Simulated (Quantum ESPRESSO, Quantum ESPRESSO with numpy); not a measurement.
# Carriers in MgH2 (invented, CdI2 type), part 6 of 6

How do electrons and holes move in MgH2 (invented, CdI2 type)? Find the band edges, their curvature and the transport coefficients against doping.

Quantum ESPRESSO 7.5; DFT LDA, scalar-relativistic, plane waves, GBRV ultrasoft pseudopotentials.

So far. Step 6 (Bands along a path): The path shows an indirect gap of 3.66 eV (valence top between K and Γ, conduction bottom between A and L). The least direct gap is 4.75 eV. Step 9 (Curvature at the band edges): The refined gap is 3.488 eV, 165 meV under the value on the ground-state mesh, which misses an extremum.

## Step 10: Boltzmann transport at constant relaxation time

Boltzmann transport with one relaxation time: doping only moves the chemical potential, and τ drops out of the Seebeck and Hall coefficients.

This step: DFT LDA, scalar-relativistic, plane waves, GBRV ultrasoft pseudopotentials (Quantum ESPRESSO with numpy post-processing).

This step gave:

```
hole density-of-states mass at 300 K     : 4.47 m_e, all valleys
electron density-of-states mass at 300 K : 2 m_e, all valleys; rough where light
gap used                                 : 3.488 eV
```

Rigid bands, constant relaxation time; rows that the mesh does not resolve are left out; y agrees with x. Transport, by row, the first 40 of 48 rows:

| T (K) | doping (cm^-3, + holes) | mu - E_VBM (eV) | S x (uV/K) | S z (uV/K) | sigma/tau x (1/(Ω m s)) | sigma/tau z (1/(Ω m s)) | kappa_e/tau x (W/(m K s)) | kappa_e/tau z (W/(m K s)) | S² sigma/tau x (W/(m K² s)) | S² sigma/tau z (W/(m K² s)) | R_H, B along z (cm³/C) | Lorenz number (1e-8 V²/K²) | conductivity mass (m_e) | minority/majority carriers | mean S with tau ~ 1/DOS (uV/K) |
| --- | --- | --- | --- | --- | --- | --- | --- | --- | --- | --- | --- | --- | --- | --- | --- |
| 300 | -1.00e21 | 3.656 | -57.9 | -55.6 | 5.16e19 | 3.34e19 | 3.49e14 | 2.25e14 | 1.73e11 | 1.03e11 | -0.00463 | 2.25 | 0.619 | 8.90e-63 | -30.6 |
| 300 | -3.00e20 | 3.561 | -117.2 | -113.7 | 1.74e19 | 1.17e19 | 1.07e14 | 7.10e13 | 2.39e11 | 1.51e11 | -0.0145 | 2.05 | 0.546 | 1.20e-60 | -77.3 |
| 300 | -1.00e20 | 3.509 | -193.1 | -189.3 | 5.97e18 | 4.08e18 | 3.44e13 | 2.31e13 | 2.22e11 | 1.46e11 | -0.0426 | 1.91 | 0.528 | 2.60e-59 | -147.6 |
| 300 | -3.00e19 | 3.47 | -289.1 | -285 | 1.81e18 | 1.25e18 | 1.01e13 | 6.81e12 | 1.51e11 | 1.01e11 | -0.141 | 1.85 | 0.522 | 4.10e-58 | -240.1 |
| 300 | -1.00e19 | 3.438 | -381.4 | -377.2 | 6.04e17 | 4.18e17 | 3.33e12 | 2.25e12 | 8.79e10 | 5.95e10 | -0.423 | 1.83 | 0.52 | 4.10e-57 | -331.1 |
| 300 | -3.00e18 | 3.406 | -484.3 | -480.1 | 1.81e17 | 1.26e17 | 9.97e11 | 6.74e11 | 4.25e10 | 2.90e10 | -1.41 | 1.82 | 0.519 | 4.70e-56 | -433.5 |
| 300 | -1.00e18 | 3.378 | -578.7 | -574.5 | 6.05e16 | 4.20e16 | 3.32e11 | 2.25e11 | 2.03e10 | 1.38e10 | -4.23 | 1.82 | 0.519 | 4.30e-55 | -527.8 |
| 300 | -1.00e17 | 3.318 | -777 | -772.8 | 6.05e15 | 4.20e15 | 3.32e10 | 2.25e10 | 3.65e9 | 2.51e9 | -42.3 | 1.82 | 0.519 | 4.30e-53 | -726.1 |
| 300 | 1.00e17 | 0.2009 | 891.6 | 893.1 | 1.92e15 | 4.81e15 | 1.03e10 | 2.57e10 | 1.53e9 | 3.84e9 | 24.3 | 1.78 | 0.977 | 4.30e-53 | 846.2 |
| 300 | 1.00e18 | 0.1413 | 693.2 | 694.7 | 1.92e16 | 4.81e16 | 1.03e11 | 2.57e11 | 9.23e9 | 2.32e10 | 2.43 | 1.78 | 0.977 | 4.30e-55 | 647.9 |
| 300 | 3.00e18 | 0.1128 | 598.6 | 600.1 | 5.76e16 | 1.44e17 | 3.08e11 | 7.72e11 | 2.07e10 | 5.20e10 | 0.809 | 1.78 | 0.977 | 4.70e-56 | 553.3 |
| 300 | 1.00e19 | 0.0815 | 495.1 | 496.6 | 1.92e17 | 4.81e17 | 1.03e12 | 2.58e12 | 4.71e10 | 1.19e11 | 0.242 | 1.78 | 0.977 | 4.20e-57 | 450.1 |
| 300 | 3.00e19 | 0.0524 | 401 | 402.6 | 5.76e17 | 1.44e18 | 3.09e12 | 7.74e12 | 9.26e10 | 2.34e11 | 0.08 | 1.79 | 0.977 | 4.60e-58 | 356.8 |
| 300 | 1.00e20 | 0.0188 | 299.4 | 301 | 1.92e18 | 4.81e18 | 1.03e13 | 2.59e13 | 1.72e11 | 4.36e11 | 0.0233 | 1.79 | 0.978 | 3.70e-59 | 258 |
| 300 | 3.00e20 | -0.0163 | 210.3 | 211.6 | 5.73e18 | 1.44e19 | 3.14e13 | 7.84e13 | 2.53e11 | 6.46e11 | 0.00713 | 1.82 | 0.98 | 3.20e-60 | 176.4 |
| 300 | 1.00e21 | -0.0698 | 120.4 | 120.7 | 1.89e19 | 4.79e19 | 1.09e14 | 2.73e14 | 2.74e11 | 6.97e11 | 0.00168 | 1.91 | 0.988 | 1.20e-61 | 105.2 |
| 600 | -1.00e21 | 3.643 | -108.2 | -104.7 | 4.95e19 | 3.18e19 | 6.03e14 | 3.84e14 | 5.79e11 | 3.49e11 | -0.00471 | 2.03 | 0.646 | 1.70e-31 | -72.9 |
| 600 | -3.00e20 | 3.531 | -189.6 | -185.4 | 1.62e19 | 1.06e19 | 1.80e14 | 1.16e14 | 5.82e11 | 3.66e11 | -0.0151 | 1.85 | 0.59 | 5.00e-30 | -141.9 |
| 600 | -1.00e20 | 3.458 | -276.7 | -272.1 | 5.53e18 | 3.68e18 | 5.94e13 | 3.86e13 | 4.24e11 | 2.72e11 | -0.0446 | 1.78 | 0.573 | 6.10e-29 | -225.4 |
| 600 | -3.00e19 | 3.39 | -377.6 | -372.9 | 1.68e18 | 1.12e18 | 1.77e13 | 1.15e13 | 2.39e11 | 1.56e11 | -0.148 | 1.75 | 0.568 | 7.60e-28 | -325 |
| 600 | -1.00e19 | 3.332 | -471.5 | -466.7 | 5.60e17 | 3.74e17 | 5.89e12 | 3.84e12 | 1.24e11 | 8.15e10 | -0.443 | 1.74 | 0.566 | 7.10e-27 | -418.4 |
| 600 | -3.00e18 | 3.269 | -574.9 | -570.2 | 1.68e17 | 1.12e17 | 1.77e12 | 1.15e12 | 5.56e10 | 3.65e10 | -1.48 | 1.74 | 0.565 | 8.00e-26 | -521.7 |
| 600 | -1.00e18 | 3.212 | -669.5 | -664.8 | 5.60e16 | 3.75e16 | 5.89e11 | 3.84e11 | 2.51e10 | 1.66e10 | -4.43 | 1.74 | 0.565 | 7.20e-25 | -616.3 |
| 600 | -1.00e17 | 3.093 | -867.9 | -863.1 | 5.60e15 | 3.75e15 | 5.89e10 | 3.84e10 | 4.22e9 | 2.79e9 | -44.3 | 1.74 | 0.565 | 7.20e-23 | -814.6 |
| 600 | 1.00e17 | 0.4566 | 969.3 | 968.5 | 1.88e15 | 4.73e15 | 1.82e10 | 4.43e10 | 1.77e9 | 4.44e9 | 18.2 | 1.58 | 0.996 | 7.20e-23 | 942.9 |
| 600 | 1.00e18 | 0.3376 | 770.9 | 770.1 | 1.88e16 | 4.73e16 | 1.82e11 | 4.43e11 | 1.12e10 | 2.81e10 | 1.82 | 1.58 | 0.996 | 7.20e-25 | 744.5 |
| 600 | 3.00e18 | 0.2807 | 676.2 | 675.4 | 5.64e16 | 1.42e17 | 5.46e11 | 1.33e12 | 2.58e10 | 6.47e10 | 0.607 | 1.58 | 0.996 | 8.00e-26 | 649.9 |
| 600 | 1.00e19 | 0.2183 | 572.5 | 571.7 | 1.88e17 | 4.73e17 | 1.82e12 | 4.44e12 | 6.16e10 | 1.55e11 | 0.182 | 1.59 | 0.996 | 7.20e-27 | 546.3 |
| 600 | 3.00e19 | 0.161 | 478 | 477.1 | 5.64e17 | 1.42e18 | 5.47e12 | 1.33e13 | 1.29e11 | 3.23e11 | 0.0604 | 1.59 | 0.996 | 7.90e-28 | 452 |
| 600 | 1.00e20 | 0.0969 | 374.7 | 373.8 | 1.88e18 | 4.73e18 | 1.83e13 | 4.46e13 | 2.64e11 | 6.60e11 | 0.0179 | 1.6 | 0.997 | 6.90e-29 | 349.7 |
| 600 | 3.00e20 | 0.0348 | 281.3 | 280.2 | 5.62e18 | 1.42e19 | 5.56e13 | 1.35e14 | 4.45e11 | 1.11e12 | 0.00579 | 1.62 | 0.999 | 6.90e-30 | 258.7 |
| 600 | 1.00e21 | -0.046 | 181.6 | 179.7 | 1.86e19 | 4.68e19 | 1.94e14 | 4.71e14 | 6.13e11 | 1.51e12 | 0.0016 | 1.7 | 1.01 | 4.30e-31 | 164.7 |
| 900 | -1.00e21 | 3.62 | -147.4 | -143 | 4.76e19 | 3.03e19 | 8.25e14 | 5.13e14 | 1.03e12 | 6.20e11 | -0.00479 | 1.92 | 0.673 | 6.50e-21 | -108.7 |
| 900 | -3.00e20 | 3.485 | -237.6 | -232.8 | 1.52e19 | 9.82e18 | 2.45e14 | 1.54e14 | 8.56e11 | 5.32e11 | -0.0155 | 1.78 | 0.632 | 1.20e-19 | -190.1 |
| 900 | -1.00e20 | 3.387 | -327.9 | -323 | 5.16e18 | 3.36e18 | 8.11e13 | 5.13e13 | 5.54e11 | 3.50e11 | -0.0462 | 1.74 | 0.618 | 1.30e-18 | -277.7 |
| 900 | -3.00e19 | 3.289 | -430.1 | -425.1 | 1.56e18 | 1.02e18 | 2.43e13 | 1.54e13 | 2.88e11 | 1.84e11 | -0.153 | 1.72 | 0.614 | 1.50e-17 | -378.9 |
| 900 | -1.00e19 | 3.203 | -524.3 | -519.3 | 5.20e17 | 3.40e17 | 8.09e12 | 5.12e12 | 1.43e11 | 9.17e10 | -0.46 | 1.71 | 0.612 | 1.40e-16 | -472.9 |
| 900 | -3.00e18 | 3.109 | -627.9 | -622.9 | 1.56e17 | 1.02e17 | 2.43e12 | 1.54e12 | 6.16e10 | 3.96e10 | -1.53 | 1.71 | 0.612 | 1.60e-15 | -576.3 |
| 900 | -1.00e18 | 3.024 | -722.6 | -717.5 | 5.21e16 | 3.40e16 | 8.09e11 | 5.12e11 | 2.72e10 | 1.75e10 | -4.6 | 1.71 | 0.612 | 1.40e-14 | -670.9 |
| 900 | -1.00e17 | 2.845 | -921 | -915.9 | 5.21e15 | 3.40e15 | 8.09e10 | 5.12e10 | 4.42e9 | 2.86e9 | -46 | 1.71 | 0.612 | 1.40e-12 | -869.3 |

Mean of the diagonal. The Seebeck coefficient by p-type doping:

| p-type doping (cm^-3) | 300 K (μV/K) | 600 K (μV/K) | 900 K (μV/K) |
| --- | --- | --- | --- |
| 1.0e17 | 892 | 969 | 1010 |
| 1.0e18 | 694 | 771 | 811 |
| 3.0e18 | 599 | 676 | 717 |
| 1.0e19 | 496 | 572 | 613 |
| 3.0e19 | 402 | 478 | 518 |
| 1.0e20 | 300 | 374 | 415 |
| 3.0e20 | 211 | 281 | 320 |
| 1.0e21 | 120 | 181 | 219 |

Density of states against energy, zero at the valence-band maximum; read off at these points:

| energy (eV) | density of states (states/eV/cell) |
| --- | --- |
| -1.40 | 0.508 |
| -1.20 | 0.847 |
| -1.00 | 2.51 |
| -0.80 | 1.46 |
| -0.60 | 1.11 |
| -0.40 | 0.897 |
| -0.20 | 0.747 |
| 0.00 | 0.126 |
| 0.20 | 0 |
| 0.40 | 0 |
| 0.60 | 0 |
| 0.80 | 0 |
| 1.00 | 0 |
| 1.20 | 0 |
| 1.40 | 0 |
| 1.60 | 0 |
| 1.80 | 0 |
| 2.00 | 0 |
| 2.20 | 0 |
| 2.40 | 0 |
| 2.60 | 0 |
| 2.80 | 0 |
| 3.00 | 0 |
| 3.20 | 0 |
| 3.40 | 0 |
| 3.60 | 0.221 |
| 3.80 | 0.401 |
| 4.00 | 0.494 |
| 4.20 | 0.68 |
| 4.40 | 1.02 |
| 4.60 | 1.23 |
| 4.70 | 1.35 |
| 4.80 | 1.05 |

Settings: bands on 18×18×10 points, 1870 star functions (5 a point), sums on 96×96×55; no shift of the gap.

The thermal density-of-states mass of electrons, 2 mₑ, agrees with 2.0 mₑ from the curvature and the valley count.

## Step 11: Summary of results

```
gap                                                      : 3.488 eV, indirect
valence-band maximum                                     : Γ–K at 0.55
conduction-band minimum                                  : k = (0, 0.45, -0.39)
electron masses (mₑ)                                     : 0.271, 0.735, 1.06
electron valleys                                         : 6
hole masses (mₑ)                                         : 0.588, 0.868, 3.41
hole valleys                                             : 6
Seebeck coefficient at 300 K, n-type 1e19 cm⁻³ (x, y, z) : -381, -381, -377 µV/K
Seebeck coefficient at 300 K, p-type 1e19 cm⁻³ (x, y, z) : 495, 495, 497 µV/K
```

What this shows: MgH2 (invented, CdI2 type) has an indirect gap of 3.49 eV at this level, from Γ–K at 0.55 to k = (0, 0.45, -0.39), with conductivity masses of 0.50 mₑ (from the curvature) for electrons and 0.95 mₑ for holes. The conduction valley is strongly anisotropic: its heaviest mass is 3.9 times its lightest. At 1e20 cm⁻³ and 300 K the power factor over τ is larger for holes, by a factor of 1.3; equal relaxation times are assumed, which favours heavy bands. Between 1e17 and 1e18 cm⁻³ the Seebeck coefficient of holes falls by 198 µV/K, the (k/e) ln 10 = 198 µV/K a decade of a non-degenerate gas. Semilocal functionals usually give gaps that are too small, and light masses that are too light along with them. The structure was built on a prototype and is not known to exist; its stability against other structures was not tested.

Measured cost of this study's runs, whether or not they are used above (Quantum ESPRESSO's pw.x, LDA, MgH2, 3 atoms, cutoff 45 Ry), all on 4 MPI ranks of Intel Xeon Platinum 8488C (Sapphire Rapids), shared host:

| run | k-mesh | dense mesh | runs | wall time |
| --- | --- | --- | --- | --- |
| SCF | 9×9×4 | – | 2 | 3.4 to 3.8 s each |
| cell relaxation | 9×9×4 | – | 1 | 34 s |
| states at fixed density | 18×18×10 | 18×18×10 | 1 | 9.5 s |
| bands at fixed density | – | – | 4 | 2.8 to 5.1 s each |

Each time is that of one step. Some steps read the files of earlier runs, which need not all be listed here.

[Launcher and loader lines and one remark on files are left out of these logs.]

[Logs are printed without paths, hosts, clocks, repeated set-up lines and the standing remarks that a program may print on its own settings, such as how far it seeks lower states.]

[Hosts, paths, dates, database ids (printed as entryN), source tags and the programs' standing remarks are cut or masked in the printed files.]
